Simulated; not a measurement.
## AlN (P6_3mc):Mg_Al-H (0), local modes and isotope shifts

Which modes are local to Mg_Al-H in AlN (P6_3mc), and how do they shift with mass?

Program: an electronic-structure code. Level of theory: plane-wave PAW DFT, PBEsol; finite-displacement force constants among the atoms nearest to a defect, the others at rest. Results are calculated unless marked as measured.

## Step 1: The starting structure

The cell holds 97 atoms: 47 Al, 48 N, 1 Mg and 1 H. Cell: a = 10.787 Å, b = 10.787 Å, c = 9.967 Å, α = 90.0°, β = 90.0°, γ = 120.0°. It derives from AlN (space group P6_3mc). Nearest the centre at fractional (0.500, 0.667, 0.440): N82 at 0.27 Å, H97 at 1.32 Å, Mg77 at 1.87 Å, Al76 at 2.01 Å, Al30 at 2.02 Å, Al73 at 2.05 Å, N79 at 3.08 Å, N33 at 3.09 Å.

The cell's shortest repeat is 10.0 Å.

## Step 2: Vibrational modes, charge 0

Displacing only the atoms next to the defect is far cheaper than the whole cell and serves for modes that stay there; each atom costs up to six self-consistent solves.

The 5 atoms nearest to the defect's starting centre are displaced in turn, the others stay at rest.

The choice cuts a shell of neighbours at 2.05 Å, so modes on the outermost atoms depend on the cut, which can also split degenerate modes.

Input file phon.q0/input.yaml:

```yaml
crystal:
  lattice:
    - [9.3414479, 5.39328746, 0.0]
    - [-9.3414479, 5.39328746, 0.0]
    - [0.0, 0.0, 9.9670572]
  atoms:
    - { symbol: Al, position: [0.00054261106, 0.1662935009, 0.2488806178] }
    - { symbol: Al, position: [0.16702872008, -0.00076247198, 0.24868379226] }
    - { symbol: Al, position: [0.33391027481, 0.33200941134, 0.24829836089] }
    - { symbol: Al, position: [2.68276e-06, 0.33325819881, 0.49902456519] }
    - { symbol: Al, position: [0.1664154495, 0.16416142585, 0.49841456436] }
    - { symbol: Al, position: [0.33300563195, -0.00073541904, 0.49902393842] }
    - { symbol: "N", position: [0.00021320292, 0.33253811188, 0.1892757847] }
    - { symbol: "N", position: [0.1668868402, 0.16586434922, 0.18986227806] }
    - { symbol: "N", position: [0.33393546432, -1.668679e-05, 0.18927609085] }
    - { symbol: "N", position: [0.00289336451, 0.16954119228, 0.43974213146] }
    - { symbol: "N", position: [0.16830722466, -0.00057722139, 0.43946941429] }
    - { symbol: "N", position: [0.33392367133, 0.33072570247, 0.4398889667] }
    - { symbol: Al, position: [0.00082628105, 0.16656838854, 0.74862152914] }
    - { symbol: Al, position: [0.1663892446, -0.00095183551, 0.74837981977] }
    - { symbol: Al, position: [0.33401951095, 0.33128641489, 0.74980953034] }
    - { symbol: Al, position: [-0.00016824468, 0.33243546239, 0.99846588094] }
    - { symbol: Al, position: [0.16682974405, 0.16573679104, 0.99886422453] }
    - { symbol: Al, position: [0.33365621408, 8.558921e-05, 0.99846601069] }
    - { symbol: "N", position: [0.00063948503, 0.33340922804, 0.6898818904] }
    - { symbol: "N", position: [0.16715275625, 0.16613949186, 0.68938426934] }
    - { symbol: "N", position: [0.33349037215, -0.00088788895, 0.68988130491] }
    - { symbol: "N", position: [0.00107635097, 0.16681468519, 0.9394116019] }
    - { symbol: "N", position: [0.16742220336, -0.00011412086, 0.93921024048] }
    - { symbol: "N", position: [0.33355607689, 0.3321416546, 0.93985885035] }
    - { symbol: Al, position: [0.00030013489, 0.66626040653, 0.24857578077] }
    - { symbol: Al, position: [0.16582687507, 0.49825203483, 0.2476185284] }
    - { symbol: Al, position: [0.33383436167, 0.8342684592, 0.24761770109] }
    - { symbol: Al, position: [-0.00050279684, 0.83374761472, 0.49775564087] }
    - { symbol: Al, position: [0.16504049194, 0.66626098025, 0.49975291645] }
    - { symbol: Al, position: [0.32546505944, 0.48768064231, 0.504962868] }
    - { symbol: "N", position: [0.00191454548, 0.83292531323, 0.18834523365] }
    - { symbol: "N", position: [0.16779119881, 0.6662600544, 0.19036210118] }
    - { symbol: "N", position: [0.33264007095, 0.49799587275, 0.18862301028] }
    - { symbol: "N", position: [-7.6059e-05, 0.66626092326, 0.43961163969] }
    - { symbol: "N", position: [0.16745500328, 0.49996460826, 0.44003131573] }
    - { symbol: "N", position: [0.33375334665, 0.83255662042, 0.44003083916] }
    - { symbol: Al, position: [-0.00060304542, 0.66626098277, 0.74818160478] }
    - { symbol: Al, position: [0.16595158657, 0.49960272369, 0.74990526389] }
    - { symbol: Al, position: [0.33260859753, 0.83291847008, 0.74990417164] }
    - { symbol: Al, position: [0.00101536181, 0.83310541472, 0.99814724871] }
    - { symbol: Al, position: [0.16665290628, 0.66626103686, 0.99906819784] }
    - { symbol: Al, position: [0.33192854221, 0.49769744309, 0.99805969799] }
    - { symbol: "N", position: [-1.013951e-05, 0.83292415346, 0.68942888795] }
    - { symbol: "N", position: [0.16691187262, 0.66626020668, 0.69012693325] }
    - { symbol: "N", position: [0.33337236777, 0.49893225829, 0.6925459012] }
    - { symbol: "N", position: [0.00063409372, 0.66626029281, 0.93912256192] }
    - { symbol: "N", position: [0.16640928676, 0.49953960918, 0.94017903982] }
    - { symbol: "N", position: [0.33313065609, 0.83298168843, 0.94017820313] }
    - { symbol: Al, position: [0.50050937935, 0.16622712974, 0.24888188766] }
    - { symbol: Al, position: [0.66816113724, 0.00051185863, 0.24829846411] }
    - { symbol: Al, position: [0.83405155203, 0.33328353709, 0.24868394771] }
    - { symbol: Al, position: [0.50162575528, 0.33065531562, 0.49837577495] }
    - { symbol: Al, position: [0.66851500611, 0.16836038773, 0.49841523878] }
    - { symbol: Al, position: [0.83723245637, 0.0018674729, 0.49837565292] }
    - { symbol: "N", position: [0.49945190804, 0.33168702334, 0.18854805084] }
    - { symbol: "N", position: [0.66728258507, 0.16665663615, 0.18986242723] }
    - { symbol: "N", position: [0.83402478603, 0.00083382152, 0.18854727839] }
    - { symbol: "N", position: [0.49961369689, 0.16298234374, 0.43974313571] }
    - { symbol: "N", position: [0.66946062466, 0.00179691805, 0.43988872007] }
    - { symbol: "N", position: [0.83514532143, 0.33309853027, 0.43946940841] }
    - { symbol: Al, position: [0.50051809201, 0.16595279734, 0.74862208739] }
    - { symbol: Al, position: [0.66899410229, 0.00123544436, 0.74981085288] }
    - { symbol: Al, position: [0.83360161972, 0.33347304365, 0.74838026743] }
    - { symbol: Al, position: [0.5005126837, 0.33228470725, 0.99845019039] }
    - { symbol: Al, position: [0.66735350002, 0.16678402797, 0.99886483678] }
    - { symbol: Al, position: [0.83448854239, 0.00023690014, 0.99844908811] }
    - { symbol: "N", position: [0.50004668321, 0.33194892029, 0.68983790037] }
    - { symbol: "N", position: [0.66727412782, 0.16638176574, 0.68938490246] }
    - { symbol: "N", position: [0.83435865991, 0.0005723655, 0.68983758731] }
    - { symbol: "N", position: [0.50052179348, 0.16570658026, 0.93941247937] }
    - { symbol: "N", position: [0.66767494734, 0.0003792895, 0.93985908754] }
    - { symbol: "N", position: [0.83379708978, 0.33263501897, 0.93921028858] }
    - { symbol: Al, position: [0.50250321167, 0.66626241857, 0.23390063419] }
    - { symbol: Al, position: [0.66754513904, 0.49716682069, 0.24853421319] }
    - { symbol: Al, position: [0.8366385759, 0.83535483875, 0.24853254346] }
    - { symbol: Al, position: [0.50404943314, 0.84484513885, 0.50496573668] }
    - { symbol: Mg, position: [0.66522407639, 0.66626253578, 0.49522987929] }
    - { symbol: Al, position: [0.83201055371, 0.49877289861, 0.49775590799] }
    - { symbol: "N", position: [0.5009048455, 0.8345267293, 0.18862319129] }
    - { symbol: "N", position: [0.66953906478, 0.66626098383, 0.18950230175] }
    - { symbol: "N", position: [0.83525008525, 0.49959575473, 0.18834553875] }
    - { symbol: "N", position: [0.476595496, 0.66625993921, 0.42968390338] }
    - { symbol: "N", position: [0.66524994749, 0.4885197893, 0.43523413533] }
    - { symbol: "N", position: [0.84299219798, 0.8440035198, 0.43523257293] }
    - { symbol: Al, position: [0.50063851012, 0.66626112008, 0.75314688012] }
    - { symbol: Al, position: [0.66645735332, 0.500253008, 0.74863099354] }
    - { symbol: Al, position: [0.83246469067, 0.83226771954, 0.74863037758] }
    - { symbol: Al, position: [0.50049151644, 0.83482324539, 0.99805945297] }
    - { symbol: Al, position: [0.66887455261, 0.66626041483, 0.99604628509] }
    - { symbol: Al, position: [0.83417041476, 0.49941524262, 0.9981474257] }
    - { symbol: "N", position: [0.50070072412, 0.83359020096, 0.69254641287] }
    - { symbol: "N", position: [0.66454529336, 0.66626054548, 0.70019850751] }
    - { symbol: "N", position: [0.83332700572, 0.4995974509, 0.6894295007] }
    - { symbol: "N", position: [0.49902266167, 0.66626053258, 0.94445120526] }
    - { symbol: "N", position: [0.66712149911, 0.49816233879, 0.94046605553] }
    - { symbol: "N", position: [0.83521957818, 0.83435893336, 0.94046632278] }
    - { symbol: H, position: [0.38387020563, 0.66627368001, 0.39864769146] }
  host:
    repeats: [2, 2, 2]
    atoms:
      - { symbol: Al, position: [0.0, 0.33333333, 0.4969995] }
      - { symbol: Al, position: [0.33333333, 0.0, 0.4969995] }
      # ... 10 more atoms of the perfect host
basis:
  ecutwfc: 420
  xc_grid: 2
hamiltonian:
  xc: pbesol
kpoints:
  mp_grid: { grid: [1, 1, 1] }
scf:
  occupations: { method: fermi_dirac, width: 0.01 }
  max_iter: 80
output: {}
checkpoint:
  read: "../q0.relax_smeared.run"
  write: "../phon.q0.run"
  compress: false
  write_wavefunctions: false
  write_every: 100000
phonons:
  supercell: [1, 1, 1]
  displaced_sites: [29, 75, 76, 81, 96]
```

Started as:

```console
$ dft run input.yaml --threads 4 --pin off --max-ram 7536MiB --backend cpu --events-out ev --progress --plain --runs-dir out
```

Numbers of over 12 decimals in the logs are rounded to 6 here.

What it wrote:

```text
[... repeated set-up lines and file paths are left out, and long positions are rounded to six places ...]
Warning: at least one further symmetry operation maps every atom of the structure, as the run holds it, onto an atom to within 2.85e-5 (fractional), and is not used: no operation is sought that the atoms, as the run holds them, miss by more than 2.00e-5, [...]
Engine: dft, x86_64-unknown-linux-gnu
Pseudopotentials: kind: paw
Pseudopotential: Al, paw, valence charge 3, recommended cutoff 420 eV (normal), Al.paw
Pseudopotential: N, paw, valence charge 5, recommended cutoff 420 eV (normal), N.paw
Pseudopotential: Mg, paw, valence charge 10, recommended cutoff 420 eV (normal), Mg.paw
Pseudopotential: H, paw, valence charge 1, recommended cutoff 420 eV (normal), H.paw
Functional definition: PBEsol
  exchange = pbesol_x
  correlation = pbesol_c
Crystal: 97 atoms, lattice volume = 1004.303 Å³
Basis set: ecut = 420 eV, 19593 PW (Γ), exchange–correlation on 150×150×144 points (8 copies of the dense FFT grid, shifted against one another)
Bands: 293, of which v1, the nominal top of the filled ones, is band 196 counted from 1 (195 counted from 0)
Symmetry: 1 space group operations
k-points: 1
Non-local potential: Al, projectors of the file, l = 0: 2, l = 1: 2, l = 2: 1
Non-local potential: N, projectors of the file, l = 0: 2, l = 1: 2, l = 2: 1
Non-local potential: Mg, projectors of the file, l = 0: 3, l = 1: 2, l = 2: 1
Non-local potential: H, projectors of the file, l = 0: 2, l = 1: 1
PAW form: soft (Blöchl's): semilocal exchange-correlation on the pseudo side does not see the compensation charge
PAW frozen core: Al, regenerated for the run's functional, and the local potential with it (the file was generated under x = pbe(κ = 0.804, μ = 0.219515), c = pbe(β = 0.066725))
PAW frozen core: N, regenerated for the run's functional, and the local potential with it (the file was generated under x = pbe(κ = 0.804, μ = 0.219515), c = pbe(β = 0.066725))
PAW frozen core: Mg, regenerated for the run's functional, and the local potential with it (the file was generated under x = pbe(κ = 0.804, μ = 0.219515), c = pbe(β = 0.066725))
PAW one-centre angular grid: Al, 110 points (default); XC on 64 Gauss nodes
PAW one-centre angular grid: N, 110 points (default); XC on 64 Gauss nodes
PAW one-centre angular grid: Mg, 110 points (default); XC on 64 Gauss nodes
PAW one-centre angular grid: H, 110 points (default); XC on 64 Gauss nodes
Initial density: read from a saved state, or passed on in memory by an earlier SCF of this step, an earlier step, the calling program or the single point that the run made first
Initial wavefunctions: those read from a saved state, or passed on in memory by an earlier step or the calling program
Functional: x = pbesol(κ = 0.804, μ = 0.123457), c = pbesol(β = 0.046)
iter 1 solved again at ethr=5.32e-12 eV; its pass at ethr=3.10e-3 eV (dr2=2.08e-8 eV) is discarded
SCF iter   1: F=—  HF=-44886.457374 eV  |F-HF|=—  |Δ(HF+E_count)|=         —  Δρ=1.39e-6  dr2=2.07e-8  ethr=5.32e-12  ⟨swp⟩=2.0  Hψ=814  notcnv=0
preconditioner: auto → Resta (q_TF=auto, 2.332 Å⁻¹)  ε∞=4.1  [insulator: Δε(μ)=4.005 eV  Ē_g=13.045 eV  σ=0.010 eV  W_gap=1.00  n_scr=216 (ndim 8)  ℏωp=23.0 eV  f_vac=0.000  D(μ)=0.00/eV (n_scr^D=0)  ε∞_Penn≈4.1]
SCF iter   2: F=—  HF=-44886.457374 eV  |F-HF|=—  |Δ(HF+E_count)|=   4.00e-9  Δρ=4.24e-7  dr2=2.20e-9  ethr=5.28e-12  ⟨swp⟩=2.0  Hψ=440  notcnv=0
SCF iter   3: F=—  HF=-44886.457374 eV  |F-HF|=—  |Δ(HF+E_count)|=  5.82e-11  Δρ=2.48e-7  dr2=8.47e-10  ethr=1.00e-12  ⟨swp⟩=1.0  Hψ=293  notcnv=0
SCF iter   4: F=-44886.457374 eV  HF=-44886.457374 eV  |F-HF|=2.91e-11  |Δ(HF+E_count)|=    0.00e0  Δρ=6.29e-8  dr2=3.51e-11  ethr=1.00e-12  ⟨swp⟩=3.0  Hψ=1031  notcnv=0
SCF 1 converged in 4 iterations: F = -44886.457374 eV  dr2 = 3.51e-11
[...]
SCF 7 converged in 10 iterations: F = -44886.457305 eV  dr2 = 3.52e-14
[...]
SCF 8 converged in 8 iterations: F = -44886.457309 eV  dr2 = 2.35e-12
[...]
SCF 9 converged in 10 iterations: F = -44886.457292 eV  dr2 = 1.43e-14
[...]
SCF 10 converged in 8 iterations: F = -44886.457347 eV  dr2 = 2.59e-12
[...]
SCF 11 converged in 10 iterations: F = -44886.457338 eV  dr2 = 3.33e-14
[...]
SCF 12 converged in 8 iterations: F = -44886.457360 eV  dr2 = 2.45e-12
[...]
SCF 13 converged in 10 iterations: F = -44886.457348 eV  dr2 = 3.66e-14
[...]
SCF 14 converged in 9 iterations: F = -44886.457259 eV  dr2 = 5.62e-13
[...]
SCF 27 converged in 9 iterations: F = -44886.457341 eV  dr2 = 6.14e-12
[...]
SCF 28 converged in 9 iterations: F = -44886.457329 eV  dr2 = 3.63e-13
[...]
SCF 29 converged in 10 iterations: F = -44886.457333 eV  dr2 = 1.51e-13
[...]
SCF 30 converged in 9 iterations: F = -44886.457339 eV  dr2 = 3.34e-13
[...]
SCF 31 converged in 10 iterations: F = -44886.457335 eV  dr2 = 4.02e-14
SCF converged after 4 iterations
Free energy (F): -44886.457374 eV
Harris-Foulkes:  -44886.457374 eV  (|F-HF|=2.91e-11)
Internal energy: -44886.457374 eV  (E = F + TS)
E sigma→0 (E₀):  -44886.457374 eV
Fermi energy:    9.147093 eV
--- Per-component energies (eV) ---
  E_band       = 369.081846
  E_kinetic    = 7698.423132
  E_local      = -12549.773686  (includes V_loc(G=0)·N_el)
  E_nonlocal   = 2759.022903
  E_hartree    = 4392.355454
  E_xc         = -4834.472070
  E_vxc        = -5182.041035  (∫ρ·V_xc dr)
  E_paw        = -27558.918213  (= ΣΔE_a)
  E_vpaw       = -1141.263476  (= ΣTr[D̂ρ^β])
  E_aug_tail   = 0.003275  (compensation charges beyond the density's cutoff)
  E_ewald      = -14795.405309
  E_core_change = 2.307140  (= ΣΔE_core)
  E_smearing   = -0.000000  (= −TS)
  E_closure    = -0.000000  (closes the sum)
  Σ components = -44886.457374   (vs F -44886.457374, Δ=0.00e0)
--- Forces (eV/Å), atoms counted from 1 ---
  atom   1  Al     0.00007400     0.00036811    -0.00035922
  atom   2  Al    -0.00006407    -0.00003744    -0.00003776
  [... 27 atoms left out ...]
  atom  30  Al     0.00087731    -0.00130258     0.00012936
  [... 2 atoms left out ...]
  atom  33  N     -0.00030185    -0.00086901     0.00019624
  [... 39 atoms left out ...]
  atom  73  Al    -0.00187459    -0.00146131    -0.00577764
  [... 2 atoms left out ...]
  atom  76  Al    -0.00059982     0.00108907     0.00002236
  atom  77  Mg    -0.00110777    -0.00073938     0.00077963
  [... 1 atom left out ...]
  atom  79  N     -0.00089625     0.00012336     0.00012358
  atom  80  N      0.00153248     0.00081642    -0.00017332
  [... 1 atom left out ...]
  atom  82  N     -0.00311083    -0.00130920     0.00058157
  [... 8 atoms left out ...]
  atom  91  N      0.00000289    -0.00015159    -0.00001594
  [... 5 atoms left out ...]
  atom  97  H      0.00353334     0.00175149     0.00255727
  max |Σ_I F_I| component: 2.27e-4 eV/Å
--- Band table (eV) ---
  k-point 0: bands = ["-65.1908", "-32.1876", "-32.1291", "-32.1178", [... 285 left out ...] "17.3581", "17.5632", "17.6094", "17.7211"]
--- Phonons: 30 displaced members + reference (amplitude 0.0025 Å, Σ member SCF iterations 277) ---
  symmetry images taken by strict's conditions (phonons.symmetry_images: auto; settled by no image being taken that strict refuses)
  force constants formed among 5 of 97 sites (Al 29, Al 75, Mg 76, N 81, H 96); the other 92 at rest. The modes move the named sites alone.
  the frequencies, the zero-point energy and the sums are of the block with the acoustic sum rule laid on its rows. Row sums over every site: 6.5e-4 eV/Å² at the most
  transpose residual: 3.3e-4 eV/Å²
  largest component of a force at the reference: 3.5e-3 eV/Å on a named site, 5.8e-3 eV/Å on a site at rest
  frequencies among the named sites at Γ of the cell (cm⁻¹): 297.68 316.69 369.20 407.54 418.94 430.91 437.26 472.53 480.24 513.97 575.40 617.44 963.21 973.57 3094.89
  unstable modes among the named sites: 0
  frequencies as built, with no sum rule (cm⁻¹): 297.67 316.69 369.21 407.54 418.94 430.91 437.26 472.53 480.24 513.97 575.40 617.44 963.21 973.57 3094.90
  zero-point energy: 0.642825 eV/cell   skipped modes (ω ≤ 0): 0
  not written: the harmonic force-constant file, the file of eigenvectors (these modes' are written with the force constants), the density of states and the dispersion, which are of every site
```

The job ended after 1.7 min (4 threads of Intel Xeon 6975P-C (Granite Rapids), shared host; peak memory 1.3 GiB; 6.5 min of CPU time).

The column dr2 measures how far the density is from self-consistency, as an energy; F and HF (Harris–Foulkes) agree once it is small.

Frequencies (cm⁻¹): 298, 317, 369, 408, 419, 431, 437, 473, 480, 514, 575, 617, 963, 974, 3095.

The highest modes, neighbours within 0.3 cm⁻¹ together, with the atoms that hold the largest share of the mass-weighted motion:

| mode (cm⁻¹) | modes | mostly on | share |
| --- | --- | --- | --- |
| 3095 | 1 | H97 | 0.94 |
| 974 | 1 | H97 | 0.93 |
| 963 | 1 | H97 | 0.96 |
| 617 | 1 | N82 | 0.81 |
| 575 | 1 | N82 | 0.72 |
| 514 | 1 | N82 and 2 Al | 0.92 |
| 480 | 1 | 2 Al atoms | 0.82 |
| 473 | 1 | 2 Al atoms | 0.97 |
| 437 | 1 | 2 Al atoms | 0.60 |
| 431 | 1 | 2 Al atoms | 0.84 |
| 419 | 1 | 2 Al atoms | 0.66 |
| 408 | 1 | Mg77 | 0.83 |

Displacements in the mode at 3095 cm⁻¹, the longest set to 1:

| atom | x | y | z |
| --- | --- | --- | --- |
| H97 | -0.82 | -0.47 | -0.32 |
| N82 | 0.06 | 0.03 | 0.02 |

The same force constants with one atom's mass changed (harmonic; one of equivalent atoms and modes; a selection: the three modes with most weight on each atom were tried, and rows pass where the shift fits the atom's share). 0.113 u is the muon, whose zero-point motion makes the harmonic value poor.

| atom | mass (u) | new mass (u) | mode (cm⁻¹) | with the new mass (cm⁻¹) | old over new |
| --- | --- | --- | --- | --- | --- |
| H97 | 1.008 | 0.113 | 3095 | 8968 | 0.345 |
| H97 | 1.008 | 0.113 | 974 | 2822 | 0.345 |
| H97 | 1.008 | 0.113 | 963 | 2832 | 0.340 |
| H97 | 1.008 | 2.014 | 3095 | 2259 | 1.370 |
| H97 | 1.008 | 2.014 | 974 | 718 | 1.356 |
| H97 | 1.008 | 2.014 | 963 | 702 | 1.373 |
| H97 | 1.008 | 3.016 | 3095 | 1904 | 1.626 |
| H97 | 1.008 | 3.016 | 974 | 621 | 1.569 |
| H97 | 1.008 | 3.016 | 963 | 609 | 1.582 |
| Mg77 | 24.305 | 25.983 | 408 | 396 | 1.029 |
| Mg77 | 24.305 | 25.983 | 369 | 358 | 1.032 |
| Mg77 | 24.305 | 25.983 | 298 | 289 | 1.029 |
| N82 | 14.007 | 15.000 | 617 | 601 | 1.027 |
| N82 | 14.007 | 15.000 | 575 | 562 | 1.024 |
| N82 | 14.007 | 15.000 | 514 | 507 | 1.013 |

## Step 3: Outcome

```
atoms displaced      : 5
highest modes        : 3095, 974, 963, 617 cm⁻¹
highest mode lies on : H97, share 0.94
```

**Reading.** The highest mode among the displaced atoms lies at 3095 cm⁻¹, with a share of 0.94 on H97. More than 3 % above the host's highest zone-centre mode (895 cm⁻¹, from a linear-response run of the host's unit cell, which may be at another functional or a lower cutoff, so it is good to some per cent) lie 3095 cm⁻¹ (H97), 974 cm⁻¹ (H97), 963 cm⁻¹ (H97). A mode above the host's spectrum can't spread into the crystal, and holding atoms can only lower the highest mode, so that one is local unless the host has higher modes off the zone centre. In the relaxed cell the nearest neighbours of H97 are N82 at 1.05 Å, Al76 at 2.00 Å and Al30 at 2.00 Å. Deuterium moves the 3095 cm⁻¹ mode to 2259 cm⁻¹, a ratio of 1.370 against √2 = 1.414 for a hydrogen on a fixed wall. These values are harmonic: anharmonicity lowers a free stretch of hydrogen by some per cent, and for hydrogen in a short hydrogen bond or a bridge it is much larger. Limits: harmonic modes at zero temperature, the far atoms held, one cell of 97 atoms sampled at the zone centre, and PBEsol's own bond lengths, which move frequencies by a few per cent.

[Logs are printed without paths, hosts, clocks, repeated set-up lines and the standing remarks that a program may print on its own settings, such as how far it seeks lower states.]

[Hosts, paths, dates, database ids (printed as entryN), source tags and the programs' standing remarks are cut or masked in the printed files.]

[For some hosts the program warned that the k-mesh of the response run may be too coarse for force constants and the static dielectric constant; such warnings are not shown here.]
